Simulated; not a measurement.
# Residual resistivity of an alloy: Ti(0001) with 2 layers of random Ti-Au, 2x2

How strongly does chemical disorder scatter in Ti(0001) with 2 layers of random Ti-Au, 2x2?

Program: an electronic-structure code. Level of theory: plane-wave DFT, PBE, PAW files; ballistic transport by layer matching (Landauer), zero bias; PAW set soft_1. Results are calculated unless marked as measured.

Report form: the programs' logs are mostly left out.

## Step 1: Set-up

The cell holds 48 atoms: 46 Ti and 2 Au. Cell: a = 5.900 Å, b = 5.900 Å, c = 28.116 Å, α = 90.0°, β = 90.0°, γ = 120.0°. It derives from Ti. Regions: lead, 40 atoms (40 Ti); scattering region, 8 atoms (6 Ti and 2 Au). The structure is stacked along c, and the current runs across the ab planes.

## Step 2: With 2 alloy layers

In 2 layers a share of 0.25 of the sites is given to Au at random. The layers about the cell's end stay perfect and serve as the lead. Energies from -0.05 to 0.05 eV in steps of 0.05 eV are too few for the program's thermal sum, so it prints no conductance; for a metal the transmission near the Fermi level serves, at a fraction of the cost.

The input, input.yaml:

```yaml
crystal:
  lattice:
    - [5.9, 0.0, 0.0]
    - [-2.95, 5.1095498823, 0.0]
    - [0.0, 0.0, 28.116]
  atoms:
    - { symbol: Ti, position: [0.1666666667, 0.3333333333, 0.0416666667] }
    - { symbol: Ti, position: [0.1666666667, 0.8333333333, 0.0416666667] }
    - { symbol: Ti, position: [0.6666666667, 0.3333333333, 0.0416666667] }
    - { symbol: Ti, position: [0.6666666667, 0.8333333333, 0.0416666667] }
    - { symbol: Ti, position: [0.3333333333, 0.1666666667, 0.125] }
    - { symbol: Ti, position: [0.3333333333, 0.6666666667, 0.125] }
    - { symbol: Ti, position: [0.8333333333, 0.1666666667, 0.125] }
    - { symbol: Ti, position: [0.8333333333, 0.6666666667, 0.125] }
[... 36 atom lines left out ...]
    - { symbol: Ti, position: [0.3333333333, 0.1666666667, 0.9583333333] }
    - { symbol: Ti, position: [0.3333333333, 0.6666666667, 0.9583333333] }
    - { symbol: Ti, position: [0.8333333333, 0.1666666667, 0.9583333333] }
    - { symbol: Ti, position: [0.8333333333, 0.6666666667, 0.9583333333] }
kpoints:
  mp_grid: { grid: [4, 4, 1] }
hamiltonian:
  xc: pbe
  pseudopotentials: { kind: paw, paw: { folder: soft_1 } }
scf:
  occupations: { method: fermi_dirac, width: 0.1 }
output:
  transmission: { leads: [[0, 8]], kmesh: [8, 8], e_range: [-0.05, 0.05], de: 0.05 }
  write_potential: true
  write_density: true
  volumetric_format: npy
```

On the command line:

```console
> dft run input.yaml --threads 4 --pin off --max-ram 15360MiB --backend cpu --events-out ev --progress --plain --runs-dir out
```

It took 7.8 min on 4 threads of Intel Xeon Platinum 8259CL at 2.50GHz (Skylake/Cascade Lake), shared host; peak memory 5.8 GiB.

Numbers from this step:

```yaml
free_energy: -141289.1775 eV
energy_at_zero_smearing: -141288.1943 eV
fermi_energy: 13.30 eV
cell_area: 30.15 Å²
transmission_per_spin_nearest_the_fermi_level: 1.227
open_channels_per_spin_nearest_the_fermi_level: 2.656
step_of_the_lead_s_potential: 10 meV
```

Per spin. Transmission, zone mean against energy, zero at the Fermi level:

```tsv
energy (eV)	transmission, zone mean
-0.0500	1.09
0.0000	1.23
0.0500	1.29
```

Per spin. The open channels, zone mean, lead by energy, zero at the Fermi level:

```tsv
energy (eV)	open channels, zone mean, lead
-0.0500	2.25
0.0000	2.66
0.0500	3.22
```

Transmission over k1 and k2. At 0.0000 eV from the Fermi level.

Values, 8 rows by 8 columns:
```
1.12 1.69 1.45 1.45 1.69 1.12 1.03 1.03
0.75 1.40 0.96 0.81 0.96 1.40 0.75 1.22
1.56 2.05 0.49 0.89 0.89 0.49 2.05 1.56
1.85 2.03 0.39 0.48 0.13 0.48 0.39 2.03
1.56 1.56 2.05 0.49 0.89 0.89 0.49 2.05
0.75 1.22 0.75 1.40 0.96 0.81 0.96 1.40
1.12 1.03 1.03 1.12 1.69 1.45 1.45 1.69
3.06 1.51 0.47 1.51 3.06 1.51 0.47 1.51
```
Columns: k1 (b1) from -0.5 to 0.375; rows upwards: k2 (b2) from -0.5 to 0.375.

Open channels over k1 and k2. At 0.0000 eV from the Fermi level.

Ten even steps from '0' (2.00) to '9' (6.00):
```
09229000
02000200
02000020
59000009
00200002
00020002
00009229
50005000
```
Columns: k1 (b1) from -0.5 to 0.375; rows upwards: k2 (b2) from -0.5 to 0.375.

Over the solved energies the transmission per spin lies between 1.09 and 1.29, out of 2.71 channels of the lead on average (up to 3.22).

## Step 3: With 6 alloy layers

In 6 layers a share of 0.25 of the sites is given to Au at random. A fresh draw is used; the growth of the resistance with length is what counts.

System of this step: Ti(0001) with 6 layers of random Ti-Au, 2x2. The cell holds 64 atoms: 58 Ti and 6 Au. Cell: a = 5.900 Å, b = 5.900 Å, c = 37.488 Å, α = 90.0°, β = 90.0°, γ = 120.0°. It derives from Ti. Regions: lead, 40 atoms (40 Ti); scattering region, 24 atoms (18 Ti and 6 Au). The structure is stacked along c, and the current runs across the ab planes.

The input, input.yaml:

```yaml
crystal:
  lattice:
    - [5.9, 0.0, 0.0]
    - [-2.95, 5.1095498823, 0.0]
    - [0.0, 0.0, 37.488]
  atoms:
    - { symbol: Ti, position: [0.1666666667, 0.3333333333, 0.03125] }
    - { symbol: Ti, position: [0.1666666667, 0.8333333333, 0.03125] }
    - { symbol: Ti, position: [0.6666666667, 0.3333333333, 0.03125] }
    - { symbol: Ti, position: [0.6666666667, 0.8333333333, 0.03125] }
    - { symbol: Ti, position: [0.3333333333, 0.1666666667, 0.09375] }
    - { symbol: Ti, position: [0.3333333333, 0.6666666667, 0.09375] }
    - { symbol: Ti, position: [0.8333333333, 0.1666666667, 0.09375] }
    - { symbol: Ti, position: [0.8333333333, 0.6666666667, 0.09375] }
[... 52 atom lines left out ...]
    - { symbol: Ti, position: [0.3333333333, 0.1666666667, 0.96875] }
    - { symbol: Ti, position: [0.3333333333, 0.6666666667, 0.96875] }
    - { symbol: Ti, position: [0.8333333333, 0.1666666667, 0.96875] }
    - { symbol: Ti, position: [0.8333333333, 0.6666666667, 0.96875] }
kpoints:
  mp_grid: { grid: [4, 4, 1] }
hamiltonian:
  xc: pbe
  pseudopotentials: { kind: paw, paw: { folder: soft_1 } }
scf:
  occupations: { method: fermi_dirac, width: 0.1 }
output:
  transmission: { leads: [[0, 8]], kmesh: [8, 8], e_range: [-0.05, 0.05], de: 0.05 }
  write_potential: true
  write_density: true
  volumetric_format: npy
```

Elapsed: 13 min, on 4 threads; peak memory 9.1 GiB; 49 min of CPU time.

Numbers from this step:

- free energy: -223892.6431 eV
- energy at zero smearing: -223891.3130 eV
- Fermi energy: 13.67 eV
- transmission per spin nearest the Fermi level: 0.6888
- step of the lead's potential: 7.4 meV

Per spin. Transmission, zone mean against energy, zero at the Fermi level:

```tsv
energy (eV)	transmission, zone mean
-0.0500	0.584
0.0000	0.689
0.0500	0.927
```

Over the solved energies the transmission per spin lies between 0.584 and 0.927, out of 2.71 channels of the lead on average (up to 3.22).

## Step 4: With 10 alloy layers

In 10 layers a share of 0.25 of the sites is given to Au at random. A fresh draw is used; the growth of the resistance with length is what counts.

System of this step: Ti(0001) with 10 layers of random Ti-Au, 2x2. The cell holds 80 atoms: 70 Ti and 10 Au. Cell: a = 5.900 Å, b = 5.900 Å, c = 46.860 Å, α = 90.0°, β = 90.0°, γ = 120.0°. It derives from Ti. Regions: lead, 40 atoms (40 Ti); scattering region, 40 atoms (30 Ti and 10 Au). The structure is stacked along c, and the current runs across the ab planes.

The input, input.yaml:

```yaml
crystal:
  lattice:
    - [5.9, 0.0, 0.0]
    - [-2.95, 5.1095498823, 0.0]
    - [0.0, 0.0, 46.86]
  atoms:
    - { symbol: Ti, position: [0.1666666667, 0.3333333333, 0.025] }
    - { symbol: Ti, position: [0.1666666667, 0.8333333333, 0.025] }
    - { symbol: Ti, position: [0.6666666667, 0.3333333333, 0.025] }
    - { symbol: Ti, position: [0.6666666667, 0.8333333333, 0.025] }
    - { symbol: Ti, position: [0.3333333333, 0.1666666667, 0.075] }
    - { symbol: Ti, position: [0.3333333333, 0.6666666667, 0.075] }
    - { symbol: Ti, position: [0.8333333333, 0.1666666667, 0.075] }
    - { symbol: Ti, position: [0.8333333333, 0.6666666667, 0.075] }
[... 68 atom lines left out ...]
    - { symbol: Ti, position: [0.3333333333, 0.1666666667, 0.975] }
    - { symbol: Ti, position: [0.3333333333, 0.6666666667, 0.975] }
    - { symbol: Ti, position: [0.8333333333, 0.1666666667, 0.975] }
    - { symbol: Ti, position: [0.8333333333, 0.6666666667, 0.975] }
kpoints:
  mp_grid: { grid: [4, 4, 1] }
hamiltonian:
  xc: pbe
  pseudopotentials: { kind: paw, paw: { folder: soft_1 } }
scf:
  occupations: { method: fermi_dirac, width: 0.1 }
output:
  transmission: { leads: [[0, 8]], kmesh: [8, 8], e_range: [-0.05, 0.05], de: 0.05 }
  write_potential: true
  write_density: true
  volumetric_format: npy
```

Wall time 33 min (4 threads); peak memory 7.6 GiB.

Numbers from this step:

| Item | Value |
| --- | --- |
| free energy | -306496.4975 eV |
| energy at zero smearing | -306494.7545 eV |
| Fermi energy | 13.89 eV |
| transmission per spin nearest the Fermi level | 0.6429 |
| step of the lead's potential | 7.3 meV |

Per spin. The transmission, zone mean by energy, zero at the Fermi level:

```tsv
energy (eV)	transmission, zone mean
-0.0500	0.604
0.0000	0.643
0.0500	0.687
```

Over the solved energies the transmission per spin lies between 0.604 and 0.687, out of 2.71 channels of the lead on average (up to 3.22).

## Step 5: The fit

This step: plane-wave DFT, PBE, PAW files; ballistic transport by layer matching (Landauer), zero bias; residual resistivity from the slope of the area resistance, atoms on the host's lattice; PAW set soft_1.

Numbers from this step:

| Quantity | Value |
| --- | --- |
| resistivity | 149.5 µΩ cm |
| intercept | 1.320 fΩ m² |
| scatter about the fit | 0.3162 fΩ m² |

Resistance, by row:

```tsv
run	length (Å)	T	channels N	RA (fΩ m²)
n2	4.686	1.203	2.708	1.797
n6	14.06	0.7334	2.708	3.869
n10	23.43	0.6446	2.708	4.599
```

Area resistance against length of the alloy:

```tsv
length of the alloy (Å)	area resistance (fΩ m²)
4.69	1.80
14.06	3.87
23.43	4.60
```

The area resistance goes from 1.8 to 4.6 fΩ m² between 4.7 and 23.4 Å, a slope of 149 µΩ cm.

By hand from the end points: (4.599 − 1.797) fΩ m² / (23.43 − 4.69) Å = 149 µΩ cm, since 1 fΩ m² per Å is 1000 µΩ cm.

## Step 6: Results

| Property | Result |
| --- | --- |
| resistivity from the slope | 149 µΩ cm |
| area resistance over 4.69 Å | 1.80 fΩ m² |
| area resistance over 14.1 Å | 3.87 fΩ m² |
| area resistance over 23.4 Å | 4.60 fΩ m² |

What this shows: The slope gives 149 µΩ cm. The points scatter by 0.32 fΩ m² about the line, with one random draw a length in a 2x2 cell, so the slope is a rough value. Read with a model of isotropic scattering on a spherical Fermi surface and the lead's 0.70×10¹⁵ S/m², this slope means a mean free path near 7.3 Å; over these lengths the model's slope is within 3 % of its bulk resistivity. The draw over the shortest length came out nearly ordered, with 8 symmetry operations, so that point is a poor sample of a random alloy. The atoms sit on the host's lattice, so scattering by size misfit is left out. Spin-orbit coupling is left out, which matters for Au.

[Logs are printed without paths, hosts, clocks, repeated set-up lines and the standing remarks that a program may print on its own settings, such as how far it seeks lower states.]

[Hosts, paths, dates, database ids (printed as entryN), source tags and the programs' standing remarks are cut or masked in the printed files.]
